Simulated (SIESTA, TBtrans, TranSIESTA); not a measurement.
# Green-function transport: two Fe(110) faces with their outer planes 4.0 Å apart, part 2 of 2

How much does the conductance of two Fe(110) faces with their outer planes 4.0 Å apart change when one lead's moments are turned? The current runs along the third cell vector; the first and last atoms are layers of the leads.

SIESTA 5.4.2, TranSIESTA 5.4.2 and TBtrans 5.4.2; PBE, numerical atomic orbitals (DZP), PseudoDojo norm-conserving files converted to PSML; Green functions with half-infinite leads (the session's first sound run).

So far, conductance (G₀): step 4 (T(E) at 0 V, case parallel) 0.163.

**6. The junction at zero bias, case antiparallel**

This step: PBE, numerical atomic orbitals (DZP), PseudoDojo norm-conserving files converted to PSML; open system by non-equilibrium Green functions (TranSIESTA 5.4.2).

System of this step: two Fe(110) faces with their outer planes 4.0 Å apart, antiparallel. The cell holds 12 atoms: 12 Fe. Its edges and angles: a = 2.830 Å, b = 2.451 Å, c = 26.012 Å, α = 90.0°, β = 90.0°, γ = 54.7°. Regions: left electrode layer, 4 atoms (4 Fe); scattering region, 4 atoms (4 Fe); right electrode layer, 4 atoms (4 Fe). The structure's axis is c.

Changed here: antiparallel.

File DEV.fdf:

```
SystemLabel DEV
NumberOfAtoms 12
NumberOfSpecies 1
%block ChemicalSpeciesLabel
  1 26 Fe
%endblock ChemicalSpeciesLabel
LatticeConstant 1.0 Ang
%block LatticeVectors
  2.830000 0.000000 0.000000
  1.415000 2.001112 0.000000
  0.000000 0.000000 26.012234
%endblock LatticeVectors
AtomicCoordinatesFormat Ang
%block AtomicCoordinatesAndAtomicSpecies
  0.000000 0.000000 1.000556 1
  1.415000 0.000000 3.001668 1
  0.000000 0.000000 5.002780 1
  1.415000 0.000000 7.003893 1
  0.000000 0.000000 9.005005 1
  1.415000 0.000000 11.006117 1
  0.000000 0.000000 15.006117 1
  1.415000 0.000000 17.007229 1
  0.000000 0.000000 19.008341 1
  1.415000 0.000000 21.009454 1
  0.000000 0.000000 23.010566 1
  1.415000 0.000000 25.011678 1
%endblock AtomicCoordinatesAndAtomicSpecies
%block DM.InitSpin
  1 2.50
  2 2.50
  3 2.50
  4 2.50
  5 2.50
  6 2.50
  7 -2.50
  8 -2.50
  9 -2.50
  10 -2.50
  11 -2.50
  12 -2.50
%endblock DM.InitSpin
XC.Functional GGA
XC.Authors PBE
PAO.BasisSize DZP
PAO.EnergyShift 0.01 Ry
PAO.SplitNorm 0.15
Mesh.Cutoff 300 Ry
ElectronicTemperature 300 K
Spin polarized
MaxSCFIterations 200
SCF.MustConverge true
SCF.DM.Tolerance 0.002
SCF.H.Tolerance 0.03 eV
TS.SCF.DM.Tolerance 0.0001
TS.SCF.H.Tolerance 2.205e-04 Ry
SCF.Mixer.Method Pulay
SCF.Mixer.Weight 0.05
SCF.Mixer.History 10
WriteMullikenPop 1
%block kgrid.MonkhorstPack
  10 0 0 0.0
  0 10 0 0.0
  0 0 2 0.0
%endblock kgrid.MonkhorstPack
%block TS.Elecs
  Left
  Right
%endblock TS.Elecs
%block TS.Elec.Left
  HS ELEC.TSHS
  DM-init bulk
  chemical-potential Left
  semi-inf-direction -A3
  electrode-position 1
  bulk true
  Eta 0.0001 eV
  Out-of-core true
  tbt.Out-of-core false
%endblock TS.Elec.Left
%block TS.Elec.Right
  HS ELECR.TSHS
  DM-init bulk
  chemical-potential Right
  semi-inf-direction +A3
  electrode-position end -1
  bulk true
  Eta 0.0001 eV
  Out-of-core true
  tbt.Out-of-core false
%endblock TS.Elec.Right
%block TS.ChemPots
  Left
  Right
%endblock TS.ChemPots
%block TS.ChemPot.Left
  mu V/2
  contour.eq
    begin
      C-Left
      T-Left
    end
%endblock TS.ChemPot.Left
%block TS.Contour.C-Left
  part circle
  from -110.0 eV + V/2 to -10 kT + V/2
  points 40
  method g-legendre
%endblock TS.Contour.C-Left
%block TS.Contour.T-Left
  part tail
  from prev to inf
  points 10
  method g-fermi
%endblock TS.Contour.T-Left
%block TS.ChemPot.Right
  mu -V/2
  contour.eq
    begin
      C-Right
      T-Right
    end
%endblock TS.ChemPot.Right
%block TS.Contour.C-Right
  part circle
  from -110.0 eV - V/2 to -10 kT - V/2
  points 40
  method g-legendre
%endblock TS.Contour.C-Right
%block TS.Contour.T-Right
  part tail
  from prev to inf
  points 10
  method g-fermi
%endblock TS.Contour.T-Right
TS.Elecs.Neglect.Principal true
TS.Contours.Eq.Pole 2.5 eV
%block TS.Contours.nEq
  neq
%endblock TS.Contours.nEq
%block TS.Contour.nEq.neq
  part line
  from -|V|/2 - 5 kT to |V|/2 + 5 kT
  delta 0.02 eV
  method mid-rule
%endblock TS.Contour.nEq.neq
Diag.ParallelOverK true
SaveElectrostaticPotential true
DM.UseSaveDM true
SolutionMethod transiesta
TS.Voltage 0 eV
TS.SCF.dQ.Converge false
TS.Contours.nEq.Eta 0.005 eV
```

Command:

```bash
$ OMP_NUM_THREADS=1 mpirun -n 8 siesta DEV.fdf > antiparallel.scf0.out
```

The job ended after 11 min (8 MPI ranks of INTEL XEON PLATINUM 8581C at 2.30GHz (Emerald Rapids), shared host; peak memory 1.6 GiB).

Numbers from this step:

| Property | Result |
| --- | --- |
| orbitals | 228 |
| excess charge of the open region | 0.0221 e |

Mulliken moment by atom:

| atom | Mulliken moment (μB) |
| --- | --- |
| Fe1 | 2.18 |
| Fe2 | 2.18 |
| Fe3 | 2.18 |
| Fe4 | 2.19 |
| Fe5 | 2.26 |
| Fe6 | 2.77 |
| Fe7 | -2.77 |
| Fe8 | -2.27 |
| Fe9 | -2.19 |
| Fe10 | -2.18 |
| Fe11 | -2.18 |
| Fe12 | -2.18 |

The open region is not held to a fixed charge; it ends 0.022 electron over neutrality, which is small.

**7. T(E) at 0 V, case antiparallel**

This step: PBE, numerical atomic orbitals (DZP), PseudoDojo norm-conserving files converted to PSML; open system by non-equilibrium Green functions (TBtrans 5.4.2).

File TBT.fdf:

```
TS.Voltage 0 eV
%block TBT.k
  18 0 0 0.0
  0 20 0 0.0
  0 0 1 0.0
%endblock TBT.k
%block TBT.Contour.line
  from -1.02 eV to 1.02 eV
  delta 0.04 eV
  method mid-rule
%endblock TBT.Contour.line
TBT.T.Bulk true
TBT.DOS.Gf true
TBT.T.Eig 0
TBT.Elecs.Eta 0.0001 eV
%include DEV.fdf
```

Command:

```bash
$ OMP_NUM_THREADS=1 mpirun -n 8 tbtrans TBT.fdf > antiparallel.tbt0.out
```

Wall time 76 s (8 MPI ranks); peak memory 0.47 GiB.

Numbers from this step:

```yaml
transmission_of_spin_up: 0.03296
transmission_of_spin_down: 0.03285
conductance: 0.03425 G₀
conductance_per_area: 4.69e13 S/m²
```

Each spin. Table of transmission by energy, zero at the Fermi level:

| energy (eV) | up | down |
| --- | --- | --- |
| -1.000 | 0.0859 | 0.0860 |
| -0.920 | 0.111 | 0.111 |
| -0.880 | 0.125 | 0.125 |
| -0.800 | 0.153 | 0.153 |
| -0.720 | 0.188 | 0.188 |
| -0.640 | 0.181 | 0.181 |
| -0.600 | 0.185 | 0.186 |
| -0.520 | 0.167 | 0.167 |
| -0.440 | 0.150 | 0.150 |
| -0.360 | 0.114 | 0.114 |
| -0.320 | 0.0896 | 0.0890 |
| -0.240 | 0.0647 | 0.0644 |
| -0.160 | 0.0457 | 0.0456 |
| -0.120 | 0.0379 | 0.0378 |
| -0.040 | 0.0321 | 0.0320 |
| 0.000 | 0.0330 | 0.0329 |
| 0.040 | 0.0347 | 0.0347 |
| 0.120 | 0.0440 | 0.0442 |
| 0.160 | 0.0564 | 0.0564 |
| 0.240 | 0.0731 | 0.0732 |
| 0.320 | 0.0848 | 0.0850 |
| 0.360 | 0.0903 | 0.0905 |
| 0.440 | 0.102 | 0.102 |
| 0.520 | 0.131 | 0.131 |
| 0.600 | 0.158 | 0.158 |
| 0.640 | 0.169 | 0.169 |
| 0.720 | 0.178 | 0.178 |
| 0.800 | 0.191 | 0.191 |
| 0.880 | 0.240 | 0.240 |
| 0.920 | 0.244 | 0.244 |
| 1.000 | 0.241 | 0.241 |

The conductance is 0.0343 G0, 0.21 times that of the case parallel. Per area that is a resistance of 0.0213 Ω µm².

**8. Magnetoresistance**

This step: magnetoresistance from the two alignments (SIESTA post-processed).

The two alignments give the magnetoresistance, (G parallel − G antiparallel) / G antiparallel.

Numbers from this step:

* conductance, parallel: 0.1633 G₀
* conductance, antiparallel: 0.03425 G₀
* magnetoresistance: 376.7 %

**9. Results**

| Property | Result |
| --- | --- |
| conductance, parallel | 0.163 G₀ |
| conductance, antiparallel | 0.0343 G₀ |
| magnetoresistance | 377 % |

What this shows: Turning one lead's moments takes the conductance from 0.163 to 0.0343 G0, a magnetoresistance of (0.1633 − 0.03425) / 0.03425 = 377 %. In the case parallel the junction passes 18 % of what the lead's channels allow. Its spin polarisation (up − down)/(up + down) at the Fermi level is 46 %, and it runs from 39 to 56 % within 0.08 eV. The geometry stands as built, unrelaxed. In the case antiparallel T(E), summed over spins, doesn't run one way near the Fermi level; it lies from 0.064 to 0.076 within 0.08 eV. The transverse mesh and the energy step were not refined, so the conductance is not shown to be converged. TranSIESTA warns that the electrodes have fewer than the 20 k-points along the current that it recommends. Moments are collinear throughout. Of the session's 8 records, 1 is not shown: repeated electrode runs and relaxations, cycles of the same form as earlier ones, some side tests of settings, or summaries that rest on unsound runs.

[Logs are printed without paths, hosts, clocks, repeated set-up lines and the standing remarks that a program may print on its own settings, such as how far it seeks lower states.]

[Hosts, paths, dates, database ids (printed as entryN), source tags and the programs' standing remarks are cut or masked in the printed files.]
